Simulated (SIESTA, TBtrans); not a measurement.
# 1 layer of Ti in Al(111), on the host's in-plane sites (relaxed at zero bias, lead layers held): electron transport, first of a series, part 2 of 3

Aim: the trend of the conductance over a series that starts from 1 layer of Ti in Al(111), on the host's in-plane sites (relaxed at zero bias, lead layers held). The current runs along the third cell vector; the first and last atoms are layers of the leads.

SIESTA 5.4.2 and TBtrans 5.4.2; PBE, numerical atomic orbitals (DZP), PseudoDojo norm-conserving files converted to PSML; Green functions with half-infinite leads (the session's first sound run).

So far. Step 2 (Relaxing the channel): The path lists 3 of the run's 4 geometries; the energy of the last one is missing from the table. From the first geometry to the last the energy changes by -0.0278 eV. Step 3 (Bulk run of the lead): SIESTA lists orbital radii in bohr. The longest on the lead's atoms, 7.97 bohr, is 4.22 Å, so two such orbitals overlap up to 8.43 Å; the nearest atoms of layers two apart are 9.47 Å apart.

## 4. The junction at zero bias, case layers 1

This step: PBE, numerical atomic orbitals (DZP), PseudoDojo norm-conserving files converted to PSML; periodic run of the junction (SIESTA 5.4.2).

System of this step: 1 layer of Ti in Al(111), on the host's in-plane sites as built, then relaxed. The cell holds 15 atoms: 14 Al and 1 Ti. Its edges and angles: a = 2.857 Å, b = 2.857 Å, c = 35.111 Å, α = 90.0°, β = 90.0°, γ = 60.0°. Regions: left electrode layer, 3 atoms (3 Al); scattering region, 9 atoms (8 Al and 1 Ti); right electrode layer, 3 atoms (3 Al). The structure's axis is c.

The junction runs as a periodic cell, and its Hamiltonian is saved for the transmission.

Contents of DEV.fdf:

```
SystemLabel DEV
NumberOfAtoms 15
NumberOfSpecies 2
%block ChemicalSpeciesLabel
  1 13 Al
  2 22 Ti
%endblock ChemicalSpeciesLabel
LatticeConstant 1.0 Ang
%block LatticeVectors
  2.856711 0.000000 0.000000
  1.428356 2.473985 0.000000
  0.000000 0.000000 35.110783
%endblock LatticeVectors
AtomicCoordinatesFormat Ang
%block AtomicCoordinatesAndAtomicSpecies
  0.000000 0.000000 1.166248 1
  1.428356 0.824662 3.498743 1
  2.856711 1.649323 5.831238 1
  0.000000 0.000000 8.169214 1
  1.428358 0.824663 10.490962 1
  2.856714 1.649325 12.889592 1
  -0.000000 0.000000 15.223006 2
  1.428353 0.824660 17.556650 1
  2.856709 1.649322 19.955088 1
  -0.000000 -0.000000 22.276924 1
  1.428356 0.824662 24.616822 1
  2.856711 1.649323 26.951782 1
  0.000000 0.000000 29.279545 1
  1.428356 0.824662 31.612040 1
  2.856711 1.649323 33.944535 1
%endblock AtomicCoordinatesAndAtomicSpecies
XC.Functional GGA
XC.Authors PBE
PAO.BasisSize DZP
PAO.EnergyShift 0.01 Ry
PAO.SplitNorm 0.15
Mesh.Cutoff 300 Ry
ElectronicTemperature 300 K
Spin non-polarized
MaxSCFIterations 200
SCF.MustConverge true
SCF.DM.Tolerance 0.0001
SCF.H.Tolerance 0.001 eV
SCF.Mixer.Method Pulay
SCF.Mixer.Weight 0.05
SCF.Mixer.History 10
WriteMullikenPop 1
%block kgrid.MonkhorstPack
  10 0 0 0.0
  0 10 0 0.0
  0 0 2 0.0
%endblock kgrid.MonkhorstPack
%block TS.Elecs
  Left
  Right
%endblock TS.Elecs
%block TS.Elec.Left
  HS ELEC.TSHS
  DM-init bulk
  chemical-potential Left
  semi-inf-direction -A3
  electrode-position 1
  bulk true
  Eta 0.0001 eV
  Out-of-core true
  tbt.Out-of-core false
%endblock TS.Elec.Left
%block TS.Elec.Right
  HS ELEC.TSHS
  DM-init bulk
  chemical-potential Right
  semi-inf-direction +A3
  electrode-position end -1
  bulk true
  Eta 0.0001 eV
  Out-of-core true
  tbt.Out-of-core false
%endblock TS.Elec.Right
%block TS.ChemPots
  Left
  Right
%endblock TS.ChemPots
%block TS.ChemPot.Left
  mu V/2
  contour.eq
    begin
      C-Left
      T-Left
    end
%endblock TS.ChemPot.Left
%block TS.Contour.C-Left
  part circle
  from -80.0 eV + V/2 to -10 kT + V/2
  points 40
  method g-legendre
%endblock TS.Contour.C-Left
%block TS.Contour.T-Left
  part tail
  from prev to inf
  points 10
  method g-fermi
%endblock TS.Contour.T-Left
%block TS.ChemPot.Right
  mu -V/2
  contour.eq
    begin
      C-Right
      T-Right
    end
%endblock TS.ChemPot.Right
%block TS.Contour.C-Right
  part circle
  from -80.0 eV - V/2 to -10 kT - V/2
  points 40
  method g-legendre
%endblock TS.Contour.C-Right
%block TS.Contour.T-Right
  part tail
  from prev to inf
  points 10
  method g-fermi
%endblock TS.Contour.T-Right
TS.Elecs.Neglect.Principal true
TS.Contours.Eq.Pole 2.5 eV
%block TS.Contours.nEq
  neq
%endblock TS.Contours.nEq
%block TS.Contour.nEq.neq
  part line
  from -|V|/2 - 5 kT to |V|/2 + 5 kT
  delta 0.02 eV
  method mid-rule
%endblock TS.Contour.nEq.neq
Diag.ParallelOverK true
SaveElectrostaticPotential true
DM.UseSaveDM true
SolutionMethod diagon
TS.HS.Save true
```

The run is started by

```
$ OMP_NUM_THREADS=1 mpirun -n 4 siesta DEV.fdf > s0.scf0.out
```

What it wrote:

```text
[set-up: chosen lines alone; mixer, timer, moment and ruler lines and repeats of a warning are left out throughout]
                           *  WELCOME TO SIESTA  *
reinit: Reading from file DEV.fdf
reinit: System Label: DEV
Semicore shell(s) with  8 electrons included in the valence for Ti
# WARNING: This information might be incomplete!
siesta: System type = bulk
initatomlists: Number of atoms, orbitals, and projectors:     15   201   270
redata: Spin configuration                          = none
redata: Mesh Cutoff                                 =   300.0000 Ry
redata: Max. number of SCF Iter                     =      200
Total number of electrons:    54.000000
siesta: k-grid: Number of k-points = 116
Attempting to read DM from file... Failed...
InitMesh: MESH = 30 x 30 x 384 = 345600
InitMesh: Mesh cutoff (required, used) =   300.000   330.585 Ry
[...]
iscf     Eharris(eV)        E_KS(eV)     FreeEng(eV)     dDmax    Ef(eV) dHmax(eV)
   scf:    1    -2435.262041    -2491.465749    -2491.481740  1.764164 -4.587441 21.936550
   scf:    2    -1650.618035    -2233.593239    -2233.613616  0.352896 -4.563257180.235956
   scf:    3    -2490.693688    -2495.385631    -2495.404174  0.286126 -4.589897  4.314168
   scf:    4    -2495.102625    -2495.452619    -2495.469720  0.030683 -4.604940  7.111849
   scf:    5    -2496.232046    -2496.203118    -2496.223119  0.062123 -4.635094  4.451067
   scf:    6    -2496.265449    -2496.249398    -2496.269377  0.006539 -4.638166  4.059453
   scf:    7    -2496.218719    -2496.384163    -2496.402906  0.042044 -4.657537  3.877518
   scf:    8    -2496.518066    -2496.550741    -2496.570287  0.033971 -4.668477  1.929337
   scf:    9    -2496.573534    -2496.564493    -2496.584047  0.014122 -4.674723  1.971475
   scf:   10    -2496.542735    -2496.590829    -2496.609915  0.018681 -4.683478  1.407593
   scf:   11    -2496.371499    -2496.547189    -2496.566666  0.024956 -4.678576  3.114661
   scf:   12    -2496.545267    -2496.546599    -2496.566129  0.001121 -4.679791  3.175543
   scf:   13    -2496.610616    -2496.611071    -2496.630348  0.008542 -4.688565  0.078284
   scf:   14    -2496.611372    -2496.611253    -2496.630543  0.000574 -4.688944  0.043036
   scf:   15    -2496.611824    -2496.611553    -2496.630849  0.001361 -4.689917  0.054067
   scf:   16    -2496.611945    -2496.611766    -2496.631059  0.001326 -4.691131  0.026370
   scf:   17    -2496.611889    -2496.611833    -2496.631125  0.000607 -4.691717  0.037924
   scf:   18    -2496.612018    -2496.611934    -2496.631227  0.001040 -4.692728  0.008829
   scf:   19    -2496.612055    -2496.611996    -2496.631281  0.000797 -4.693528  0.007768
   scf:   20    -2496.612061    -2496.612029    -2496.631309  0.000602 -4.694120  0.006390
   scf:   21    -2496.612053    -2496.612041    -2496.631317  0.000252 -4.694369  0.004219
   scf:   22    -2496.612057    -2496.612049    -2496.631323  0.000250 -4.694604  0.003831
   scf:   23    -2496.612065    -2496.612058    -2496.631330  0.000573 -4.695145  0.001266
   scf:   24    -2496.612058    -2496.612058    -2496.631331  0.000047 -4.695200  0.001235
   scf:   25    -2496.612058    -2496.612058    -2496.631331  0.000015 -4.695216  0.001602
   scf:   26    -2496.612057    -2496.612058    -2496.631331  0.000041 -4.695269  0.000577
SCF Convergence by DM+H criterion
max |DM_out - DM_in|         :     0.0000412787
max |H_out - H_in|      (eV) :     0.0005773281
SCF cycle converged after 26 iterations
[...]
siesta: E_KS(eV) =            -2496.6121
[...]
Max    0.227133    constrained
[...]
siesta: Final energy (eV):
siesta:  Band Struct. =    -759.951154
siesta:       Kinetic =     964.427579
siesta:       Hartree =    3053.268218
siesta:         Edftu =       0.000000
siesta:       Eso     =       0.000000
siesta:    Ext. field =       0.000000
siesta:         Exch. =    -572.921136
siesta:         Corr. =     -77.095075
siesta:     Bulk bias =       0.000000
siesta:   Exch.-corr. =    -650.016211
siesta:  Ion-electron =   -7152.576852
siesta:       Ion-ion =    1288.285208
siesta:       Ekinion =       0.000000
siesta: D3 dispersion =       0.000000
siesta:         Total =   -2496.612058
siesta:         Fermi =      -4.695269
siesta: Atomic forces (eV/Ang):
siesta:      1    0.000000   -0.000000    0.002052
siesta:      2   -0.000001   -0.000001   -0.001803
siesta:      3    0.000001    0.000001   -0.043094
siesta:      4    0.000001    0.000001    0.026978
siesta:      5   -0.000000    0.000000    0.227133
siesta:      6    0.000004    0.000001    0.094391
siesta:      7   -0.000000    0.000000    0.000546
siesta:      8   -0.000004   -0.000001   -0.095540
siesta:      9    0.000008   -0.000004   -0.226592
siesta:     10   -0.000001   -0.000001   -0.021925
siesta:     11   -0.000001   -0.000001    0.044861
siesta:     12    0.000001    0.000001   -0.016856
siesta:     13   -0.000000    0.000000    0.011104
siesta:     14   -0.000000   -0.000000    0.012407
siesta:     15    0.000000    0.000000   -0.013658
siesta: ----------------------------------------
siesta:    Tot    0.000007   -0.000004    0.000005
[...]
WARNING: BASIS_ENTHALPY and BASIS_HARRIS_ENTHALPY files are deprecated. They will be removed in future releases.
[...]
Mulliken Atomic Populations:
Atom #   charge [q] valence [e]  Species
     1     0.000167    2.999833  Al
     2     0.001304    2.998696  Al
     3    -0.000503    3.000503  Al
     4     0.013196    2.986804  Al
     5    -0.010627    3.010627  Al
     6    -0.138405    3.138405  Al
     7     0.269971   11.730029  Ti
     8    -0.138320    3.138320  Al
     9    -0.010371    3.010371  Al
    10     0.013090    2.986910  Al
    11    -0.001537    3.001537  Al
    12     0.001801    2.998199  Al
    13     0.001052    2.998948  Al
    14    -0.000583    3.000583  Al
    15    -0.000235    3.000235  Al
--------------------
 Total    -0.000000
[...]
Job completed
Job completed
```

Elapsed: 1.9 min, on 4 MPI ranks of Arm Neoverse V1, shared host; peak memory 1.2 GiB.

Numbers from this step:

```yaml
free_energy: -2496.6313 eV
fermi_energy: -4.695 eV
orbitals: 201
lead_step: 0.006099 eV
```

This run is periodic; the leads' self-energies come in only at the next step. Counted from each run's Fermi level, the end layer's on-site energies lie 0.0061 eV from those of the bulk electrode, a small step on average.

## 5. T(E) at 0 V, 15 atoms, case layers 1

This step: PBE, numerical atomic orbitals (DZP), PseudoDojo norm-conserving files converted to PSML; Hamiltonian of the periodic cell between leads' self-energies (TBtrans 5.4.2).

T(E) comes from the Green function of the saved Hamiltonian with both leads attached, energy by energy.

Contents of TBT.fdf:

```
TS.Voltage 0 eV
TBT.HS DEV.TSHS
%block TBT.k
  18 0 0 0.0
  0 18 0 0.0
  0 0 1 0.0
%endblock TBT.k
%block TBT.Contour.line
  from -1.02 eV to 1.02 eV
  delta 0.04 eV
  method mid-rule
%endblock TBT.Contour.line
TBT.T.Bulk true
TBT.DOS.Gf true
TBT.T.Eig 0
TBT.Elecs.Eta 0.0001 eV
%include DEV.fdf
```

The run is started by

```
$ OMP_NUM_THREADS=1 mpirun -n 4 tbtrans TBT.fdf > s0.tbt0.out
```

What it wrote:

```text
[set-up: chosen lines alone; mixer, timer, moment and ruler lines and repeats of a warning are left out throughout]
                           *  WELCOME TO TBtrans  *
reinit: Reading from file TBT.fdf
reinit: System Label: DEV
tbt: Number of transport k-points = 164
tbt: Electronic temperature (reference)             =  300.0000 K
tbt: No applied bias
tbt:           >> Electrodes <<
tbt: >> Left
tbt:   Chemical shift                               =    0.000000 eV
tbt:   Electronic temperature                       =  300.000000 K
tbt:   Electrode self-energy imaginary Eta          =  0.1000E-03 eV
tbt: >> Right
tbt:   Chemical shift                               =    0.000000 eV
tbt:   Electronic temperature                       =  300.000000 K
tbt:   Electrode self-energy imaginary Eta          =  0.1000E-03 eV
ts:              >> TBtrans contour <<
 Left principal cell is extending out with 384 elements:
    Atom 3 connects with atom 1
    Orbital 37 connects with orbital 11
    Hamiltonian value: |H(37,6368)|@R=2 =  0.108E-06 eV
    Overlap          :  S(37,6368)|@R=2 =   0.00
 Right principal cell is extending out with 384 elements:
    Atom 1 connects with atom 3
    Orbital 11 connects with orbital 37
    Hamiltonian value: |H(11,9826)|@R=-2 =  0.108E-06 eV
    Overlap          :  S(11,9826)|@R=-2 =   0.00
Region (9): [A]-device
  [ 4 -- 12 ]
  [ 1 -- 3 ]
  [ 4 -- 6 ]
  [ 13 -- 15 ]
  [ 9 -- 12 ]
Region (3): [TRI] device region
tbt: [memory] sum of electrode and sparse: 10.536 MB
tbt: Estimated file size of DEV.TBT.nc: 6.519 MB
[...]
Currents (ensure entire Fermi function window):
Left -> Right, V [V] / I [A]:  0.00000     V /  0.00000     A
Left -> Right, V [V] / P [W]:  0.00000     V /  0.00000     W
```

Wall time 29 s (4 MPI ranks); peak memory 0.19 GiB.

Numbers from this step:

```
transmission at the Fermi level : 0.4291
open channels of the lead       : 1.299
conductance                     : 0.4361 G₀
conductance per area            : 4.78e14 S/m²
```

One spin. Table of transmission by energy, zero at the Fermi level:

```csv
energy (eV),transmission
-1.000,0.722
-0.920,0.673
-0.880,0.672
-0.800,0.609
-0.720,0.607
-0.640,0.599
-0.600,0.572
-0.520,0.550
-0.440,0.485
-0.360,0.477
-0.320,0.473
-0.240,0.447
-0.160,0.453
-0.120,0.449
-0.080,0.458
-0.040,0.448
0.000,0.429
0.040,0.425
0.120,0.462
0.160,0.469
0.200,0.470
0.240,0.449
0.320,0.469
0.360,0.481
0.400,0.494
0.440,0.466
0.520,0.465
0.600,0.468
0.640,0.466
0.680,0.522
0.720,0.477
0.800,0.501
0.880,0.563
0.920,0.572
1.000,0.591
```

At the mean Fermi level; k in fractions of b1, b2. Transmission by k, the first 40 of 164 rows:

```csv
k1,k2,weight,t
-0.4444,6.92e-18,0.006173,0.214
-0.3889,-4.27e-18,0.006173,0.4236
-0.3333,5.19e-18,0.006173,0.1547
-0.2778,-6.00e-18,0.006173,0.5752
-0.2222,3.46e-18,0.006173,0.3227
-0.1667,2.59e-18,0.006173,0.115
-0.1111,1.73e-18,0.006173,0.02757
-0.05556,8.65e-19,0.006173,0.005798
0,0,0.003086,0.003063
0.5,-1.21e-17,0.003086,0.7558
-0.4444,0.05556,0.006173,0.7359
-0.3889,0.05556,0.006173,0.3867
-0.3333,0.05556,0.006173,0.3185
-0.2778,0.05556,0.006173,0.886
-0.2222,0.05556,0.006173,0.5268
-0.1667,0.05556,0.006173,0.2416
-0.1111,0.05556,0.006173,0.07318
-0.05556,0.05556,0.006173,0.0179
0,0.05556,0.006173,0.005798
0.05556,0.05556,0.006173,0.005798
0.1111,0.05556,0.006173,0.0179
0.1667,0.05556,0.006173,0.07318
0.2222,0.05556,0.006173,0.2416
0.2778,0.05556,0.006173,0.5269
0.3333,0.05556,0.006173,0.8858
0.3889,0.05556,0.006173,0.3185
0.4444,0.05556,0.006173,0.3867
0.5,0.05556,0.006173,0.7359
-0.4444,0.1111,0.006173,0.6036
-0.3889,0.1111,0.006173,0.5264
-0.3333,0.1111,0.006173,0.292
-0.2778,0.1111,0.006173,0.2454
-0.2222,0.1111,0.006173,0.9617
-0.1667,0.1111,0.006173,0.666
-0.1111,0.1111,0.006173,0.2209
-0.05556,0.1111,0.006173,0.07318
0,0.1111,0.006173,0.02757
0.05556,0.1111,0.006173,0.0179
0.1111,0.1111,0.006173,0.02757
0.1667,0.1111,0.006173,0.07317
```

Mulliken DOS an atom, one spin over height of the atomic layer and energy from the Fermi level.

Ten even steps from '0' (0.14 states/eV) to '9' (1.09 states/eV), each cell a mean:
```
000400110
000600011
000400000
010701000
000500000
000400000
000700000
000500000
000600000
000800000
000500000
000500000
001610000
000500000
000400000
000500000
001710000
001610000
001610000
000600000
001910000
001710000
```
Columns: height of the atomic layer (Å) from 8.17 to 27.0; rows upwards: energy from the Fermi level (eV) from -1 to 1.

One spin. Table of open channels of the lead by energy, zero at the Fermi level:

```csv
energy (eV),open channels of the lead
-1.000,1.24
-0.920,1.21
-0.800,1.24
-0.720,1.28
-0.600,1.24
-0.520,1.24
-0.440,1.28
-0.320,1.28
-0.240,1.28
-0.160,1.34
-0.040,1.37
0.000,1.30
0.040,1.30
0.160,1.41
0.240,1.43
0.320,1.43
0.440,1.48
0.520,1.48
0.600,1.48
0.720,1.45
0.800,1.48
0.920,1.60
1.000,1.54
```

One spin; device region. Density of states, device against energy, zero at the Fermi level; read off at these points:

energy (eV), density of states, device (states/eV) and a bar from the least value:
```
   -1.000       2.25 #######
   -0.920       2.58 ################
   -0.880       3.07 ##############################
   -0.800       2.18 #####
   -0.720       2.34 #########
   -0.640       2.44 ############
   -0.600       2.46 #############
   -0.520       2.94 ##########################
   -0.440       2.21 ######
   -0.360       2.14 ####
   -0.320       2.13 ###
   -0.240       2.19 #####
   -0.160       2.65 ##################
   -0.120       2.65 ##################
   -0.040       2.24 #######
    0.000       2.15 ####
    0.040       2.14 ####
    0.120       2.57 ################
    0.160       2.58 ################
    0.240       2.22 ######
    0.320       2.14 ####
    0.360       2.21 ######
    0.440       2.30 ########
    0.520       2.02 
    0.600       2.22 ######
    0.640       2.17 #####
    0.680       2.85 ########################
    0.720       2.29 ########
    0.800       2.01 
    0.880       2.63 ##################
    0.920       2.63 #################
    1.000       2.20 #####
```

The conductance is 0.436 G0. By hand: With G0 = 2e²/h = 77.48 µS, G = 0.436 × 77.48 µS = 33.8 µS, a resistance of 29.6 kΩ a cell. Per area that is a resistance of 0.00209 Ω µm², or 1.41 fΩ m² once the contact resistance of the lead's 1.330 channels (thermal mean) is taken off.

## 6. The junction at zero bias, case layers 2

This step: PBE, numerical atomic orbitals (DZP), PseudoDojo norm-conserving files converted to PSML; periodic run of the junction (SIESTA 5.4.2).

System of this step: 2 layers of Ti in Al(111), on the host's in-plane sites as built, then relaxed. The cell holds 15 atoms: 13 Al and 2 Ti. Cell: a = 2.857 Å, b = 2.857 Å, c = 35.234 Å, α = 90.0°, β = 90.0°, γ = 60.0°. Regions: left electrode layer, 3 atoms (3 Al); scattering region, 9 atoms (7 Al and 2 Ti); right electrode layer, 3 atoms (3 Al). The structure's axis is c.

Changed here: layers 2.

Edit DEV.fdf of step 4 so:

```diff
@@ -11,3 +11,3 @@
   1.428356 2.473985 0.000000
-  0.000000 0.000000 35.110783
+  0.000000 0.000000 35.234139
 %endblock LatticeVectors
@@ -18,14 +18,14 @@
   2.856711 1.649323 5.831238 1
-  0.000000 0.000000 8.169214 1
-  1.428358 0.824663 10.490962 1
-  2.856714 1.649325 12.889592 1
-  -0.000000 0.000000 15.223006 2
-  1.428353 0.824660 17.556650 1
-  2.856709 1.649322 19.955088 1
-  -0.000000 -0.000000 22.276924 1
-  1.428356 0.824662 24.616822 1
-  2.856711 1.649323 26.951782 1
-  0.000000 0.000000 29.279545 1
-  1.428356 0.824662 31.612040 1
-  2.856711 1.649323 33.944535 1
+  0.000000 0.000000 8.171136 1
+  1.428357 0.824663 10.485861 1
+  2.856713 1.649324 12.868819 1
+  -0.000006 -0.000004 15.230059 2
+  1.428362 0.824666 17.673064 2
+  2.856709 1.649322 20.032948 1
+  -0.000001 -0.000001 22.415759 1
+  1.428355 0.824662 24.730409 1
+  2.856711 1.649323 27.074165 1
+  0.000000 0.000000 29.402901 1
+  1.428356 0.824662 31.735397 1
+  2.856711 1.649323 34.067892 1
 %endblock AtomicCoordinatesAndAtomicSpecies
```

The run is started by

```
$ OMP_NUM_THREADS=1 mpirun -n 4 siesta DEV.fdf > s1.scf0.out
```

What it wrote:

```text
[...]
initatomlists: Number of atoms, orbitals, and projectors:     15   207   270
siesta: k-grid: Number of k-points = 116
Attempting to read DM from file... Failed...
InitMesh: MESH = 30 x 30 x 384 = 345600
[...]
iscf     Eharris(eV)        E_KS(eV)     FreeEng(eV)     dDmax    Ef(eV) dHmax(eV)
[...]
scf:   22    -4048.007018    -4048.007013    -4048.026317  0.000118 -4.770671  0.002259
   scf:   23    -4048.007018    -4048.007016    -4048.026318  0.000121 -4.770820  0.000957
   scf:   24    -4048.007019    -4048.007017    -4048.026319  0.000082 -4.770913  0.001119
   scf:   25    -4048.007018    -4048.007018    -4048.026319  0.000011 -4.770923  0.000778
[...]
SCF Convergence by DM+H criterion
max |DM_out - DM_in|         :     0.0000108725
max |H_out - H_in|      (eV) :     0.0007783300
SCF cycle converged after 25 iterations
siesta:         Total =   -4048.007018
siesta:         Fermi =      -4.770923
Job completed
```

It took 1.8 min on 4 MPI ranks; peak memory 1.2 GiB.

This step gave:

```yaml
free_energy: -4048.0263 eV
fermi_energy: -4.771 eV
orbitals: 207
lead_step: -0.002878 eV
```

Counted from each run's Fermi level, the end layer's on-site energies lie 0.0029 eV from those of the bulk electrode, a small step on average.

(Continued in part 3 of 3.)

[Logs are printed without paths, hosts, clocks, repeated set-up lines and the standing remarks that a program may print on its own settings, such as how far it seeks lower states.]

[Hosts, paths, dates, database ids (printed as entryN), source tags and the programs' standing remarks are cut or masked in the printed files.]

[The hand estimate by Mott's formula is printed only where it lies within 25 % of the full integral.]
